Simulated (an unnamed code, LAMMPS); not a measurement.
# Glassy 75SiO2-21Na2O-4CoO (mol %) (71 atoms): cost and accuracy of settings, part 4 of 4

One fixed geometry of glassy 75SiO2-21Na2O-4CoO (mol %) (71 atoms) is solved on a ladder of settings. A setting counts as converged where the r.m.s. difference of forces stays under 1 % of the r.m.s. force.

unnamed code; Kohn-Sham DFT, PBE, PAW (set soft_2), plane waves.

The cell: 18 Si, 10 Na, 1 Co and 42 O. The quench rate of 30 K/ps is orders of magnitude faster than experiment. The network of bonds at the start is that of the classical potential that made the cell. Without a Hubbard term or exact exchange, open shells on Co are likely too delocalised.

So far, density (g/cm³): step 12 (what the reference run shows) 2.49.

### 13. Structure statistics

Bonds and neighbours are counted at the geometry of the runs.

Density 2.49 g/cm³, 13.77 Å³ an atom.

Pair distribution functions g(r), in bins of 0.2 Å:

| r (Å) | total | O-O | O-Si | O-Na | O-Co | Si-Si | Si-Na |
| --- | --- | --- | --- | --- | --- | --- | --- |
| 1.40 | 0.07 | 0.00 | 0.24 | 0.00 | 0.00 | 0.00 | 0.00 |
| 1.60 | 4.03 | 0.00 | 13.45 | 0.00 | 0.00 | 0.00 | 0.00 |
| 1.80 | 0.21 | 0.00 | 0.69 | 0.00 | 0.00 | 0.00 | 0.00 |
| 2.00 | 0.15 | 0.00 | 0.00 | 0.21 | 7.10 | 0.00 | 0.00 |
| 2.20 | 0.32 | 0.00 | 0.00 | 1.71 | 1.96 | 0.00 | 0.00 |
| 2.40 | 0.61 | 0.65 | 0.00 | 2.27 | 0.00 | 0.00 | 0.00 |
| 2.60 | 2.07 | 5.05 | 0.00 | 1.26 | 1.40 | 0.00 | 0.00 |
| 2.80 | 0.71 | 1.39 | 0.06 | 0.84 | 0.00 | 0.00 | 0.00 |
| 3.00 | 0.68 | 0.38 | 0.11 | 1.03 | 0.00 | 2.85 | 0.93 |
| 3.20 | 0.96 | 0.44 | 0.24 | 0.55 | 0.00 | 4.50 | 3.94 |
| 3.40 | 0.95 | 0.91 | 0.89 | 1.21 | 1.58 | 0.00 | 1.69 |
| 3.60 | 0.77 | 0.67 | 0.83 | 0.93 | 0.00 | 0.18 | 0.67 |
| 3.80 | 1.10 | 0.92 | 1.65 | 0.82 | 0.00 | 0.17 | 1.77 |
| 4.00 | 1.16 | 0.61 | 2.34 | 0.99 | 0.60 | 0.14 | 0.82 |
| 4.20 | 1.29 | 0.83 | 2.10 | 0.78 | 2.61 | 1.23 | 1.09 |
| 4.40 | 0.94 | 0.80 | 0.96 | 1.01 | 1.44 | 1.49 | 0.77 |
| 4.60 | 1.01 | 0.88 | 0.83 | 1.65 | 1.31 | 1.50 | 0.61 |
| 4.80 | 1.12 | 1.38 | 0.76 | 1.41 | 1.61 | 1.15 | 0.93 |

Bonds by pair of elements; cutoffs follow the first minimum of g(r), held within bounds set by covalent radii, and pairs that aren't listed don't count as bonded:

```
pair A-B  cutoff (Å)  bonds  mean length (Å)  spread (Å)  shortest (Å)  B about A  A about B
    O-Si        2.12     72             1.61       0.051          1.47       1.71          4
    O-Na        2.83     37             2.42       0.177          2.09      0.881        3.7
    O-Co        2.38      4             2.02       0.087          1.95      0.095          4
```

How many atoms have how many bonded neighbours:

```
element  mean   2   3   4  5
     Co     4   0   0   1  0
     Na   3.7   0   4   5  1
      O  2.69  22  13   5  2
     Si     4   0   0  18  0
```

Oxygen atoms by the number of network formers (Si, P, Ge, B, Al, As, Ga) bound to them:

```csv
network formers bound to O,O atoms,per cent
0,0,0
1,12,28.6
2,30,71.4
```

Network units: each former by its oxygen neighbours and how many of them bridge to another former:

```csv
former,O neighbours,bridging O,atoms
Si,4,2,4
Si,4,3,4
Si,4,4,10
```

Rings of the network by King's shortest-path rule, up to 12 atoms, one path for each pair of neighbours; H, halogens, alkali and alkaline-earth atoms are left out, and the last column divides by all other atoms, bonded or not:

| ring size (atoms) | rings | per network atom |
| --- | --- | --- |
| 8 | 2 | 0.033 |
| 10 | 6 | 0.098 |
| 12 | 6 | 0.098 |

Counting bonds as in the table, all Co atoms have 4, 50 % of Na atoms have 4, 52 % of O atoms have 2 and all Si atoms have 4 bonded neighbours. Counting bonds to Si alone, not to Co, 71 % of the oxygens join two of these atoms and 29 % one. The commonest Si unit has 4 oxygens, 4 of them shared with other formers (10 of 18 atoms). Rings of 10 and 12 atoms are the most common (43 % each of those counted); sizes run from 8 to 12, where the search stops.

A closer look about Co29, the only Co atom: 11 atoms, nearest first, numbered in the order of the input, with positions taken from that point.

```
atom      x      y      z  distance (Å)  bonds  Löwdin charge (e)  moment (μB)     Fx     Fy  Fz (eV/Å)
Co29   0.00   0.00   0.00          0.00      4               1.19        -2.37  -0.71  -0.71       0.26
 O65  -1.69   0.84   0.48          1.95      3              -0.94        -0.07   4.87   1.87      -0.71
 O50   0.95   1.44  -0.97          1.98      4              -0.90        -0.05  -3.15  -1.14      -0.52
 O66  -0.03  -1.42  -1.40          1.99      5              -0.94        -0.06  -2.27   0.10      -0.48
 O54   0.16  -1.31   1.72          2.17      3              -0.95        -0.04   0.20   2.19      -3.11
Na28   2.08  -0.38   1.46          2.57      4               0.78         0.00   0.81   0.43       1.46
 O58   2.31  -1.01  -0.52          2.58      3              -0.97        -0.03   3.36   3.61       3.49
Si11   1.48  -1.87  -1.37          2.75      4               1.66         0.00  -0.36  -2.09      -4.14
Na19  -0.81   2.81   0.33          2.94      3               0.82         0.00  -0.18   0.62      -0.44
 Si3  -3.05   0.22   0.82          3.16      4               1.66         0.00  -3.29  -1.94       0.58
 Si7   2.16   2.28  -0.55          3.19      4               1.73         0.00   2.93   1.49       0.66
```

The column of bonds counts only the pairs O-Si within 2.12 Å, O-Na within 2.83 Å, O-Co within 2.38 Å; other neighbours, such as metal atoms beside each other in a compound, aren't counted, and periodic images can show an atom twice.

### 14. Results

| Property | Result |
| --- | --- |
| free energy per atom | -779.3403 eV/atom |
| pressure | 6.948 GPa |
| r.m.s. force component | 1.471 eV/Å |
| gap (highest filled to lowest empty level) | 0.8371 eV |
| wall time of the 8 DFT runs | 14 min |

In words: No finished run tests a higher cutoff or a denser k-mesh on its own, so convergence there is open. Of the numerical variants, Γ point alone (0.40 %) stays within 1 % of the reference; cutoff 250 eV (9.5 %) and cutoff 200 eV (23 %) lie over 1 %. Among the changes of functional, dispersion, potentials or spin set against this reference, functional LDA moves the forces most, by 168 meV/Å r.m.s. (11 %).

The highest filled and lowest empty levels differ by 0.837 eV (on the run's k-points); a semilocal functional tends to put such gaps too low. In a disordered cell it changes from sample to sample, and tail or defect levels can set it. The cell holds a total moment of -3 μB. Counting bonds as in the table, all Co atoms have 4, 50 % of Na atoms have 4, 52 % of O atoms have 2 and all Si atoms have 4 bonded neighbours.

**Limits.** The force components of 1.5 eV/Å r.m.s. come partly from thermal motion and partly from the difference between the classical potential and DFT. The run was spin polarised, started with a moment on one atom, ending at -3.0 μB in the cell; that starting order needn't be the real material's, and it bears on forces, charges and levels. With open d shells in the cell, the gap can be one between d levels of these ions, not the gap of the host. The pressure of 6.9 GPa is that of one thermal frame, in which the classical model's bond lengths enter as well as the volume, without the kinetic term.

Measured cost of this study's runs, whether or not they are used above (Na10CoSi18O42, 71 atoms), on shared hosts:

| program | run | level | k-mesh | cutoff | hardware | wall time |
| --- | --- | --- | --- | --- | --- | --- |
| unnamed code | SCF and DOS | PBE, spin-polarised | 2×2×2 | 420 eV | 8 threads of Arm Neoverse V2 | 3.4 min |
| unnamed code | SCF and DOS (altered settings) | PBE, spin-polarised | 2×2×2 | 200 eV | 8 threads of Arm Neoverse V2 | 52 s |
| unnamed code | SCF and DOS | LDA, spin-polarised | 2×2×2 | 420 eV | 8 threads of Arm Neoverse V2 | 2.1 min |
| unnamed code | SCF and DOS | PBE+D3(BJ), spin-polarised | 2×2×2 | 420 eV | 8 threads of Arm Neoverse V2 | 2 min |
| unnamed code | SCF and DOS (altered settings) | PBE, spin-polarised | 2×2×2 | 250 eV | 8 threads of Arm Neoverse V2 | 71 s |
| unnamed code | SCF and DOS | BLYP, spin-polarised | 2×2×2 | 420 eV | 8 threads of Arm Neoverse V2 | 2 min |
| unnamed code | SCF and DOS (altered settings) | PBE, spin-polarised | 1×1×1 | 420 eV | 8 threads of Arm Neoverse V2 | 15 s |
| unnamed code | SCF and DOS | PBEsol, spin-polarised | 2×2×2 | 420 eV | 8 threads of Arm Neoverse V2 | 2 min |

[Logs are printed without paths, hosts, clocks, repeated set-up lines and the standing remarks that a program may print on its own settings, such as how far it seeks lower states.]

[Hosts, paths, dates, database ids (printed as entryN), source tags and the programs' standing remarks are cut or masked in the printed files.]
